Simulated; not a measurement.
Records of electronic-structure calculations.

### Ti2CO2 MXene bilayer (AB) in a perpendicular field

The cell holds 10 atoms: 4 O, 4 Ti and 2 C. Cell: a = 3.014 Å, b = 3.014 Å, c = 29.877 Å, α = 90.0°, β = 90.0°, γ = 120.0°. Regions: layer 1: Ti2CO2 MXene, 5 atoms (2 O, 2 Ti and 1 C); layer 2: Ti2CO2 MXene, 5 atoms (2 O, 2 Ti and 1 C). Vacuum lies along c.

| Item | Value |
| --- | --- |
| method | plane-wave DFT, PBE-D4, built-in PAW (and 2 further levels or steps) |
| program | unnamed code |
| settings of one run | cutoff 420 eV, 18×18×1 k-mesh, smearing width 0.05 eV, 2 layers, stack Ti2CO2 MXene bilayer (AB) |
| cost | 11 runs, 8.7 min in all on 8 threads of Arm Neoverse N1, shared host (the runs of this entry) |
| notes | The program’s warnings: xc potential rough in thin density. Semilocal functionals give gaps that are too small, and excitons are not included. The MXene’s terminations sit over the metal atoms of its far layer; the site over carbon or nitrogen, which some compounds prefer, was not run. |
| gap without field | 0.303 eV |
| ionisation energy, upper face | 5.79 eV |
| electron affinity, upper face | 5.49 eV |
| equivalent conductor thickness, atoms held | 11.9 Å |
| equivalent conductor thickness, atoms relaxed | 12.7 Å |

The induced dipole equals that of a perfect conductor 11.88 Å thick, while the outer atoms lie 11.88 Å apart; an out-of-plane ε follows only once a thickness t is chosen, by 1 − 1/ε = 11.88 Å / t. The gap goes from 0.30 eV to 0.11 eV at -0.25 V/Å.

[Hosts, paths, dates, database ids (printed as entryN), source tags and the programs' standing remarks are cut or masked in the printed files.]

[Maps of the electrostatic potential energy from the program leave out the sawtooth potential of an applied field or a dipole correction, so their vacuum need not be flat; planar profiles and work functions include it.]
